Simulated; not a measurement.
# Li2TeH2O (built on the sites of a database entry of LiHO): a soft mode frozen in, part 2 of 4

Which phase does Li2TeH2O (built on the sites of a database entry of LiHO) fall into along its unstable mode, and how much energy does it gain?

DFT PBEsol, scalar-relativistic, plane waves, PAW.

So far, highest frequency on the path or at a solved wavevector (cm⁻¹): step 2 (response at finite wavevector) 3565. Also lowest frequency on the path (cm⁻¹): step 2 -314.

The structure was built from a prototype and need not be the compound's stable phase.

## 3. The mode frozen in, largest atomic shift 0 Å

The mode followed lies at Γ with frequency 311.7i cm⁻¹ and is 2-fold degenerate, one of the unstable modes though not the softest. At small amplitude the distorted cell has space group no. 1 by a symmetry search on the positions. The undistorted cell that holds it gives the zero of energy on the same k mesh.

File input.yaml:

```yaml
crystal:
  lattice:
    - [4.244766006, 0.0, 0.0]
    - [0.0, 4.244766006, 0.0]
    - [0.0, 0.0, 4.2805578995]
  atoms:
    - { symbol: Li, position: [0.0, 0.0, 0.1464530351] }
    - { symbol: Li, position: [0.5, 0.5, 0.1464530351] }
    - { symbol: H, position: [0.0, 0.5, 0.4478791557] }
    - { symbol: H, position: [0.5, 0.0, 0.323172483] }
    - { symbol: O, position: [0.0, 0.5, 0.2185863985] }
    - { symbol: Te, position: [0.5, 0.0, 0.7174558926] }
kpoints:
  mp_grid: { grid: [8, 8, 8] }
hamiltonian:
  xc: pbesol
scf:
  occupations: { method: gaussian, width: 0.01 }
output:
  forces: true
  stress: true
  eigenvalues: true
```

The run is started by

```
dft run input.yaml --threads 8 --pin off --max-ram 14336MiB --backend cpu --events-out ev --progress --plain --runs-dir out
```

Numbers of over 12 decimals in the logs are rounded to 6 here.

What it wrote:

```text
[...]
Crystal: 6 atoms, lattice volume = 77.127 Å³
Basis set: ecut = 420 eV, 1511 PW (Γ), exchange–correlation on 60×60×60 points (8 copies of the dense FFT grid, shifted against one another)
Bands: 21, of which v1, the nominal top of the filled ones, is band 15 counted from 1 (14 counted from 0)
Symmetry: 8 space group operations
[...]
k-points: 75 of 512 (time reversal used)
[...]
k-point 0: bands = [... 11 lower, 1.4317, 1.4317, 4.3706, 4.3706, 4.9853, 8.1826, 9.7515, 12.9729, ... 1 higher]
  k-point 1: bands = [... 11 lower, 1.4761, 1.4761, 4.3648, 4.3648, 5.7616, 8.4057, 9.7103, 12.0673, ... 1 higher]
  k-point 2: bands = [... 11 lower, 1.5890, 1.5890, 4.3461, 4.3461, 7.2927, 9.0834, 9.6147, 10.9163, ... 1 higher]
  k-point 74: bands = [... 11 lower, 1.7624, 1.7624, 2.4674, 2.4674, 9.7518, 9.7518, 9.9191, 11.6421, ... 1 higher]
[key lines of the parts left out:]
SCF converged after 7 iterations
Free energy (F): -7902.165834 eV
Fermi energy:    4.713702 eV
P = ⅓ Tr σ = 0.0013 GPa (0.013 kbar)
```

Elapsed: 0.65 s, on 8 threads of AMD EPYC 9R45, shared host; peak memory 0.6 GiB.

Numbers from this step:

```
pressure                         : 0.001267 GPa
gap on the k-mesh                : 0.1850 eV
energy from the undistorted cell : 0 meV/atom
```

The run ends at a pressure of 0.00 GPa, with forces up to 5.5e-4 eV/Å.

## 4. The mode frozen in, largest atomic shift 0.32 Å

The atoms are moved along the unstable eigenvector, the largest shift by 0.32 Å, with the cell fixed.

input.yaml, the sections that differ from step 3:

```yaml
crystal:
  lattice:
    - [4.244766006, 0.0, 0.0]
    - [0.0, 4.244766006, 0.0]
    - [0.0, 0.0, 4.2805578995]
  atoms:
    - { symbol: Li, position: [-0.0008898039, -0.0040536945, 0.1464530351] }
    - { symbol: Li, position: [0.496494452, 0.4989710615, 0.1464530351] }
    - { symbol: H, position: [-0.0072442713, 0.4916229751, 0.4478791557] }
    - { symbol: H, position: [0.4506882914, -0.0570223549, 0.323172483] }
    - { symbol: O, position: [-0.0029038348, 0.4966421058, 0.2185863985] }
    - { symbol: Te, position: [0.5010499265, 0.0012140987, 0.7174558926] }
# kpoints, hamiltonian, scf, output: as in step 3
```

What it wrote:

```text
[...]
Crystal: 6 atoms, lattice volume = 77.127 Å³
Basis set: ecut = 420 eV, 1511 PW (Γ), exchange–correlation on 60×60×60 points (8 copies of the dense FFT grid, shifted against one another)
Bands: 21, of which v1, the nominal top of the filled ones, is band 15 counted from 1 (14 counted from 0)
Symmetry: 1 space group operations
[...]
k-points: 260 of 512 (time reversal used)
[...]
k-point 0: bands = [... 11 lower, 1.4403, 1.6265, 4.2663, 4.3773, 5.1711, 8.1746, 9.7152, 12.5669, ... 1 higher]
  k-point 1: bands = [... 11 lower, 1.4842, 1.5441, 4.2731, 4.3711, 5.8975, 8.3866, 9.6739, 11.7365, ... 1 higher]
  k-point 2: bands = [... 11 lower, 1.5840, 1.5963, 4.2679, 4.3516, 7.3074, 8.9768, 9.5775, 10.8415, ... 1 higher]
  k-point 259: bands = [... 11 lower, 1.7403, 1.7671, 2.4318, 2.4620, 9.0473, 9.7865, 9.8988, 11.7340, ... 1 higher]
[key lines of the parts left out:]
SCF converged after 7 iterations
Free energy (F): -7902.175007 eV
Fermi energy:    4.719805 eV
P = ⅓ Tr σ = -0.3725 GPa (-3.725 kbar)
```

Wall time 1.7 s (8 threads); peak memory 0.84 GiB; 12 s of CPU time.

This step gave:

* pressure: -0.3725 GPa
* gap on the k-mesh: 0.2403 eV
* energy from the undistorted cell: -1.529 meV/atom

The energy, extrapolated to zero smearing, is -1.53 meV/atom against the undistorted cell.

The run ends at a pressure of -0.37 GPa, with forces up to 0.37 eV/Å.

## 5. Energy along the mode, all amplitudes (two of the runs are shown above)

An imaginary frequency means negative curvature, so the energy should fall and then rise again as anharmonic terms take over.

This step gave:

- depth at the lowest point sampled: 1.529 meV/atom
- largest atomic shift at that point: 0.32 Å

Table of energy from the parent by largest atomic shift:

| largest atomic shift (Å) | energy from the parent (meV/atom) |
| --- | --- |
| 0.000 | 0 |
| 0.040 | -0.056 |
| 0.080 | -0.216 |
| 0.140 | -0.606 |
| 0.220 | -1.21 |
| 0.320 | -1.53 |
| 0.450 | 0.253 |
| 0.600 | 7.75 |

Displacement at unit largest shift by atom:

| atom | x (Å) | y (Å) | z (Å) | size |
| --- | --- | --- | --- | --- |
| Li1 | -0.012 | -0.054 | 0.000 | 0.055 |
| Li2 | -0.047 | -0.014 | 0.000 | 0.049 |
| H3 | -0.096 | -0.111 | 0.000 | 0.147 |
| H4 | -0.654 | -0.756 | 0.000 | 1.000 |
| O5 | -0.039 | -0.045 | 0.000 | 0.060 |
| Te6 | 0.014 | 0.016 | 0.000 | 0.021 |

The lowest of the steps tried is at 0.32 Å, 1.53 meV/atom below the parent; the bottom of the well need not coincide with a step.

## 6. Relaxing from the distorted cell

Starting from the lowest point found, all atoms and the cell are let go, so that strain and other modes of the same symmetry can join in.

Edit input.yaml of step 4 so:

```diff
@@ -22 +22,6 @@
   eigenvalues: true
+relax:
+  adjacent_minimum: "off"
+  f_tol: 0.002
+  max_steps: 120
+  cell: { stress_tol: 0.03 }
```

What it wrote:

```text
[...]
Crystal: 6 atoms, lattice volume = 77.127 Å³
Basis set: ecut = 420 eV, 1511 PW (Γ), exchange–correlation on 60×60×60 points (8 copies of the dense FFT grid, shifted against one another)
Bands: 21, of which v1, the nominal top of the filled ones, is band 15 counted from 1 (14 counted from 0)
Symmetry: 1 space group operations
[...]
k-points: 260 of 512 (time reversal used)
[...]
SCF iter   1: F=—  HF=-7902.188621 eV  |F-HF|=—  |Δ(HF+E_count)|=         —  Δρ=7.43e-3  dr2=3.90e-2  ethr=1.77e-3  ⟨swp⟩=7.0  Hψ=30215  notcnv=0
[...]
SCF iter   7: F=-7902.175007 eV  HF=-7902.175007 eV  |F-HF|=3.04e-8  |Δ(HF+E_count)|=   2.48e-7  Δρ=8.09e-6  dr2=5.48e-8  ethr=3.33e-10  ⟨swp⟩=10.6  Hψ=28209  notcnv=0
SCF 1 converged in 7 iterations: F = -7902.175007 eV  dr2 = 5.48e-8
[...]
relax step   1: F+E_penalty+E_count = -7902.17500713 eV  Δ(F+E_penalty+E_count) = +0.000e0 eV  max|allowed force component| = 3.264e-1 eV/Å  Δτ_max = 0.0000 Å  P = -0.372 GPa  Ω = 77.127 Å³  (7 SCF iters, dr2 threshold 1.00e-7 eV, accepted)
Crystal: 6 atoms, lattice volume = 76.633 Å³
Basis set: ecut = 420 eV, 1493 PW (Γ), exchange–correlation on 60×60×60 points (8 copies of the dense FFT grid, shifted against one another)
[...]
SCF iter   6: F=-7902.191648 eV  HF=-7902.191648 eV  |F-HF|=2.22e-7  |Δ(HF+E_count)|=   4.13e-6  Δρ=2.47e-5  dr2=4.15e-7  ethr=2.00e-9  ⟨swp⟩=4.4  Hψ=25076  notcnv=0
SCF 2 converged in 6 iterations: F = -7902.191648 eV  dr2 = 4.15e-7
relax step   2: F+E_penalty+E_count = -7902.19164828 eV  Δ(F+E_penalty+E_count) = -1.664e-2 eV  max|allowed force component| = 1.804e-1 eV/Å  Δτ_max = 0.1941 Å  P = +0.259 GPa  Ω = 76.633 Å³  energy of the carried Pulay correction = +7.544e-4 eV  (6 SCF iters, dr2 threshold 6.00e-7 eV, accepted)
Crystal: 6 atoms, lattice volume = 77.469 Å³
Basis set: ecut = 420 eV, 1503 PW (Γ), exchange–correlation on 60×60×60 points (8 copies of the dense FFT grid, shifted against one another)
[...]
SCF iter   6: F=-7902.212215 eV  HF=-7902.212215 eV  |F-HF|=6.60e-8  |Δ(HF+E_count)|=   6.22e-7  Δρ=2.40e-5  dr2=4.40e-7  ethr=2.00e-9  ⟨swp⟩=4.4  Hψ=23753  notcnv=0
SCF 3 converged in 6 iterations: F = -7902.212215 eV  dr2 = 4.40e-7
relax step   3: F+E_penalty+E_count = -7902.21221456 eV  Δ(F+E_penalty+E_count) = -2.057e-2 eV  max|allowed force component| = 7.988e-2 eV/Å  Δτ_max = 0.0960 Å  P = -0.062 GPa  Ω = 77.469 Å³  energy of the carried Pulay correction = -5.196e-4 eV  (6 SCF iters, dr2 threshold 6.00e-7 eV, accepted)
[... from here on, the SCF cycles and remarks between the steps are left out ...]
relax step   4: F+E_penalty+E_count = -7902.23523299 eV  Δ(F+E_penalty+E_count) = -2.302e-2 eV  max|allowed force component| = 3.359e-1 eV/Å  Δτ_max = 0.1708 Å  P = -0.398 GPa  Ω = 78.235 Å³  energy of the carried Pulay correction = -1.675e-3 eV  (6 SCF iters, dr2 threshold 6.00e-7 eV, accepted)
relax step   5: F+E_penalty+E_count = -7902.27390225 eV  Δ(F+E_penalty+E_count) = -3.867e-2 eV  max|allowed force component| = 5.575e-1 eV/Å  Δτ_max = 0.1962 Å  P = -0.633 GPa  Ω = 78.664 Å³  energy of the carried Pulay correction = -2.318e-3 eV  (6 SCF iters, dr2 threshold 6.00e-7 eV, accepted)
relax step   6: F+E_penalty+E_count = -7902.34523455 eV  Δ(F+E_penalty+E_count) = -7.133e-2 eV  max|allowed force component| = 3.081e-1 eV/Å  Δτ_max = 0.1949 Å  P = -0.220 GPa  Ω = 78.634 Å³  energy of the carried Pulay correction = -2.272e-3 eV  (6 SCF iters, dr2 threshold 6.00e-7 eV, accepted)
relax step   7: F+E_penalty+E_count = -7902.41708221 eV  Δ(F+E_penalty+E_count) = -7.185e-2 eV  max|allowed force component| = 4.749e-1 eV/Å  Δτ_max = 0.1951 Å  P = -0.520 GPa  Ω = 78.703 Å³  energy of the carried Pulay correction = -2.376e-3 eV  (6 SCF iters, dr2 threshold 6.00e-7 eV, accepted)
relax step   8: F+E_penalty+E_count = -7902.49948068 eV  Δ(F+E_penalty+E_count) = -8.240e-2 eV  max|allowed force component| = 3.836e-1 eV/Å  Δτ_max = 0.1964 Å  P = +0.335 GPa  Ω = 78.122 Å³  energy of the carried Pulay correction = -1.505e-3 eV  (7 SCF iters, dr2 threshold 6.00e-7 eV, accepted)
relax step   9: F+E_penalty+E_count = -7902.53693274 eV  Δ(F+E_penalty+E_count) = -3.745e-2 eV  max|allowed force component| = 5.156e-1 eV/Å  Δτ_max = 0.1953 Å  P = -1.059 GPa  Ω = 78.051 Å³  energy of the carried Pulay correction = -1.399e-3 eV  (6 SCF iters, dr2 threshold 6.00e-7 eV, accepted)
relax step  10: F+E_penalty+E_count = -7902.58086502 eV  Δ(F+E_penalty+E_count) = -4.393e-2 eV  max|allowed force component| = 4.335e-1 eV/Å  Δτ_max = 0.1950 Å  P = -0.451 GPa  Ω = 77.495 Å³  energy of the carried Pulay correction = -5.593e-4 eV  (7 SCF iters, dr2 threshold 6.00e-7 eV, accepted)
relax step  11: F+E_penalty+E_count = -7902.63245236 eV  Δ(F+E_penalty+E_count) = -5.159e-2 eV  max|allowed force component| = 6.929e-1 eV/Å  Δτ_max = 0.1535 Å  P = +1.348 GPa  Ω = 75.967 Å³  energy of the carried Pulay correction = +1.781e-3 eV  (6 SCF iters, dr2 threshold 6.00e-7 eV, accepted)
relax step  12: F+E_penalty+E_count = -7902.64859501 eV  Δ(F+E_penalty+E_count) = -1.614e-2 eV  max|allowed force component| = 5.423e-1 eV/Å  Δτ_max = 0.1992 Å  P = +0.277 GPa  Ω = 76.588 Å³  energy of the carried Pulay correction = +8.244e-4 eV  (6 SCF iters, dr2 threshold 6.00e-7 eV, accepted)
relax step  13: F+E_penalty+E_count = -7902.71487425 eV  Δ(F+E_penalty+E_count) = -6.628e-2 eV  max|allowed force component| = 7.352e-1 eV/Å  Δτ_max = 0.2000 Å  P = -0.133 GPa  Ω = 77.153 Å³  energy of the carried Pulay correction = -3.983e-5 eV  (6 SCF iters, dr2 threshold 6.00e-7 eV, accepted)
relax step  14: F+E_penalty+E_count = -7902.72269065 eV  Δ(F+E_penalty+E_count) = -7.816e-3 eV  max|allowed force component| = 2.336e-1 eV/Å  Δτ_max = 0.1266 Å  P = -0.053 GPa  Ω = 77.562 Å³  energy of the carried Pulay correction = -6.598e-4 eV  (6 SCF iters, dr2 threshold 6.00e-7 eV, accepted)
relax step  15: F+E_penalty+E_count = -7902.72552581 eV  Δ(F+E_penalty+E_count) = -2.835e-3 eV  max|allowed force component| = 5.467e-2 eV/Å  Δτ_max = 0.0581 Å  P = +0.065 GPa  Ω = 77.209 Å³  energy of the carried Pulay correction = -1.242e-4 eV  (6 SCF iters, dr2 threshold 6.00e-7 eV, accepted)
relax step  16: F+E_penalty+E_count = -7902.72613750 eV  Δ(F+E_penalty+E_count) = -6.117e-4 eV  max|allowed force component| = 6.040e-2 eV/Å  Δτ_max = 0.0113 Å  P = +0.053 GPa  Ω = 77.371 Å³  energy of the carried Pulay correction = -3.711e-4 eV  (5 SCF iters, dr2 threshold 1.87e-7 eV, accepted)
[...]
relax step  21: F+E_penalty+E_count = -7902.73492434 eV  Δ(F+E_penalty+E_count) = -4.370e-3 eV  max|allowed force component| = 6.155e-2 eV/Å  Δτ_max = 0.1000 Å  P = -0.010 GPa  Ω = 77.161 Å³  energy of the carried Pulay correction = -5.084e-5 eV  (7 SCF iters, dr2 threshold 7.95e-8 eV, accepted)
relax step  22: F+E_penalty+E_count = -7902.73791413 eV  Δ(F+E_penalty+E_count) = -2.990e-3 eV  max|allowed force component| = 1.919e-1 eV/Å  Δτ_max = 0.1445 Å  P = -0.221 GPa  Ω = 77.115 Å³  energy of the carried Pulay correction = +1.862e-5 eV  (6 SCF iters, dr2 threshold 2.37e-7 eV, accepted)
relax step  23: F+E_penalty+E_count = -7902.74091063 eV  Δ(F+E_penalty+E_count) = -2.996e-3 eV  max|allowed force component| = 1.135e-1 eV/Å  Δτ_max = 0.0388 Å  P = -0.155 GPa  Ω = 77.149 Å³  energy of the carried Pulay correction = -3.294e-5 eV  (4 SCF iters, dr2 threshold 6.00e-7 eV, accepted)
relax step  24: F+E_penalty+E_count = -7902.74406842 eV  Δ(F+E_penalty+E_count) = -3.158e-3 eV  max|allowed force component| = 1.045e-2 eV/Å  Δτ_max = 0.0645 Å  P = -0.035 GPa  Ω = 77.185 Å³  energy of the carried Pulay correction = -8.819e-5 eV  (6 SCF iters, dr2 threshold 6.00e-7 eV, accepted)
relax step  25: F+E_penalty+E_count = -7902.74401551 eV  Δ(F+E_penalty+E_count) = +5.290e-5 eV  max|allowed force component| = 1.121e-2 eV/Å  Δτ_max = 0.0108 Å  P = -0.062 GPa  Ω = 77.286 Å³  energy of the carried Pulay correction = -2.417e-4 eV  (7 SCF iters, dr2 threshold 9.38e-9 eV, accepted)
relax step  26: F+E_penalty+E_count = -7902.74434139 eV  Δ(F+E_penalty+E_count) = -3.259e-4 eV  max|allowed force component| = 2.836e-2 eV/Å  Δτ_max = 0.0079 Å  P = -0.014 GPa  Ω = 77.127 Å³  energy of the carried Pulay correction = +1.146e-6 eV  (5 SCF iters, dr2 threshold 2.82e-8 eV, accepted)
relax step  27: F+E_penalty+E_count = -7902.74435767 eV  Δ(F+E_penalty+E_count) = -1.628e-5 eV  max|allowed force component| = 2.900e-3 eV/Å  Δτ_max = 0.0022 Å  P = +0.006 GPa  Ω = 77.126 Å³  energy of the carried Pulay correction = +1.203e-6 eV  (4 SCF iters, dr2 threshold 5.03e-8 eV, accepted)
relax step  28: F+E_penalty+E_count = -7902.74435201 eV  Δ(F+E_penalty+E_count) = +5.661e-6 eV  max|allowed force component| = 4.427e-4 eV/Å  Δτ_max = 0.0009 Å  P = +0.001 GPa  Ω = 77.130 Å³  energy of the carried Pulay correction = -4.768e-6 eV  (5 SCF iters, dr2 threshold 5.26e-10 eV, accepted)
relax step  29: F+E_penalty+E_count = -7902.75635289 eV  Δ(F+E_penalty+E_count) = -1.200e-2 eV  max|allowed force component| = 1.518e-2 eV/Å  Δτ_max = 0.0000 Å  P = +0.177 GPa  Ω = 77.130 Å³  stress off target by 6.04e-1 GPa  SCF on the basis re-selected at this cell (its energy is not comparable with the rows above)  (7 SCF iters)
relax step  30: F+E_penalty+E_count = -7902.75800057 eV  Δ(F+E_penalty+E_count) = -1.648e-3 eV  max|allowed force component| = 9.096e-3 eV/Å  Δτ_max = 0.0106 Å  P = +0.101 GPa  Ω = 77.508 Å³  energy of the carried Pulay correction = -4.405e-4 eV  (5 SCF iters, dr2 threshold 6.00e-7 eV, accepted)
relax step  31: F+E_penalty+E_count = -7902.75268163 eV  Δ(F+E_penalty+E_count) = +5.319e-3 eV  max|allowed force component| = 1.857e-1 eV/Å  Δτ_max = 0.0333 Å  P = +0.123 GPa  Ω = 78.382 Å³  energy of the carried Pulay correction = -1.736e-3 eV  (6 SCF iters, dr2 threshold 2.47e-7 eV, rejected (line search))
relax step  32: F+E_penalty+E_count = -7902.75829303 eV  Δ(F+E_penalty+E_count) = -2.925e-4 eV  max|allowed force component| = 2.709e-3 eV/Å  Δτ_max = 0.0060 Å  P = +0.036 GPa  Ω = 77.827 Å³  energy of the carried Pulay correction = -8.532e-4 eV  (9 SCF iters, accepted)
relax step  33: F+E_penalty+E_count = -7902.75820742 eV  Δ(F+E_penalty+E_count) = +8.561e-5 eV  max|allowed force component| = 7.445e-4 eV/Å  Δτ_max = 0.0044 Å  P = +0.009 GPa  Ω = 77.969 Å³  energy of the carried Pulay correction = -1.043e-3 eV  (6 SCF iters, dr2 threshold 3.20e-8 eV, accepted)
relax step  34: F+E_penalty+E_count = -7902.75816620 eV  Δ(F+E_penalty+E_count) = +4.122e-5 eV  max|allowed force component| = 2.429e-3 eV/Å  Δτ_max = 0.0022 Å  P = -0.002 GPa  Ω = 78.003 Å³  energy of the carried Pulay correction = -1.087e-3 eV  (7 SCF iters, accepted)
relax step  35: F+E_penalty+E_count = -7902.75816733 eV  Δ(F+E_penalty+E_count) = -1.122e-6 eV  max|allowed force component| = 2.031e-4 eV/Å  Δτ_max = 0.0007 Å  P = -0.000 GPa  Ω = 78.003 Å³  energy of the carried Pulay correction = -1.088e-3 eV  (6 SCF iters, dr2 threshold 3.69e-10 eV, accepted)
relax step  36: F+E_penalty+E_count = -7902.75952088 eV  Δ(F+E_penalty+E_count) = -1.354e-3 eV  max|allowed force component| = 1.292e-3 eV/Å  Δτ_max = 0.0000 Å  P = +0.002 GPa  Ω = 78.003 Å³  stress off target by 4.64e-2 GPa  SCF on the basis re-selected at this cell (its energy is not comparable with the rows above)  (6 SCF iters)
relax step  37: F+E_penalty+E_count = -7902.75950324 eV  Δ(F+E_penalty+E_count) = +1.764e-5 eV  max|allowed force component| = 7.256e-4 eV/Å  Δτ_max = 0.0019 Å  P = +0.001 GPa  Ω = 78.047 Å³  energy of the carried Pulay correction = -4.229e-5 eV  (6 SCF iters, dr2 threshold 5.39e-9 eV, accepted)
[...]
SCF iter   5: F=-7902.759547 eV  HF=-7902.759547 eV  |F-HF|=4.55e-12  |Δ(HF+E_count)|=  1.04e-10  Δρ=1.39e-7  dr2=1.02e-11  ethr=1.00e-12  ⟨swp⟩=6.2  Hψ=21923  notcnv=0
SCF 38 converged in 5 iterations: F = -7902.759547 eV  dr2 = 1.02e-11
relax step  38: F+E_penalty+E_count = -7902.75954715 eV  Δ(F+E_penalty+E_count) = -4.391e-5 eV  max|allowed force component| = 7.230e-4 eV/Å  Δτ_max = 0.0000 Å  P = +0.001 GPa  Ω = 78.047 Å³  stress off target by 1.01e-2 GPa  SCF on the basis re-selected at this cell (its energy is not comparable with the rows above)  (5 SCF iters)
[...]
SCF converged after 5 iterations
Free energy (F): -7902.759547 eV
[...]
Internal energy: -7902.759547 eV  (E = F + TS)
E sigma→0 (E₀):  -7902.759547 eV
Fermi energy:    5.463862 eV
[...]
--- Forces (eV/Å), atoms counted from 1 ---
  atom   1  Li    -0.00009434     0.00012957     0.00001584
  atom   2  Li     0.00017063    -0.00016255     0.00044533
  atom   3  H      0.00007439     0.00008226     0.00012083
  atom   4  H     -0.00072391    -0.00019822    -0.00060754
  atom   5  O      0.00027125     0.00014911    -0.00063679
  atom   6  Te     0.00029650     0.00000005     0.00066081
  max |Σ_I F_I| component: 5.49e-6 eV/Å
--- Stress (GPa, compression-positive) ---
        0.000877       0.001496       0.000517
        0.001495      -0.008986      -0.001571
        0.000516      -0.001571       0.009998
  P = ⅓ Tr σ = 0.0006 GPa (0.006 kbar)
--- Band table (eV; the first three rows and the last of 260) ---
  k-point 0: bands = [... 11 lower, 1.1924, 2.2619, 3.1234, 4.7170, 6.5625, 7.6911, 8.9556, 12.7951, ... 2 higher]
  k-point 1: bands = [... 11 lower, 1.2087, 2.2055, 2.8905, 4.6991, 6.6156, 8.1074, 9.0097, 12.4206, ... 2 higher]
  k-point 2: bands = [... 11 lower, 1.2498, 2.0369, 2.4226, 4.6548, 6.7506, 8.8896, 9.4180, 11.9006, ... 2 higher]
  k-point 259: bands = [... 11 lower, 1.3709, 1.4155, 2.2696, 2.4422, 7.2426, 9.8126, 10.5544, 11.2658, ... 2 higher]
--- Relaxed structure (35 steps of the walk, 33 accepted, 3 SCFs on fresh bases) ---
  F+E_penalty+E_count = -7902.75954715 eV   max|allowed force component| = 7.230e-4 eV/Å   (the final SCF, on the basis selected at the relaxed cell)
  cell:  # Å, volume = 78.0473 Å³
    - [4.099321, -0.039612, 0.034713]
    - [-0.039612, 3.952098, -0.00826558]
    - [0.035005, -0.00833528, 4.818242]
  atoms:
    - { symbol: Li, position: [0.010209, 0.052102, 0.075085] }
    - { symbol: Li, position: [0.511951, 0.541682, 0.111839] }
    - { symbol: H, position: [0.00851273, 0.561456, 0.357838] }
    - { symbol: H, position: [0.359600, -0.336805, 0.662722] }
    - { symbol: O, position: [0.012591, 0.552107, 0.154448] }
    - { symbol: Te, position: [0.534331, 0.056832, 0.638068] }
```

Elapsed: 64 s, on 8 threads; peak memory 0.94 GiB; 8 min of CPU time.

(Continued in part 3 of 4.)

[Logs are printed without paths, hosts, clocks, repeated set-up lines and the standing remarks that a program may print on its own settings, such as how far it seeks lower states.]

[Hosts, paths, dates, database ids (printed as entryN), source tags and the programs' standing remarks are cut or masked in the printed files.]
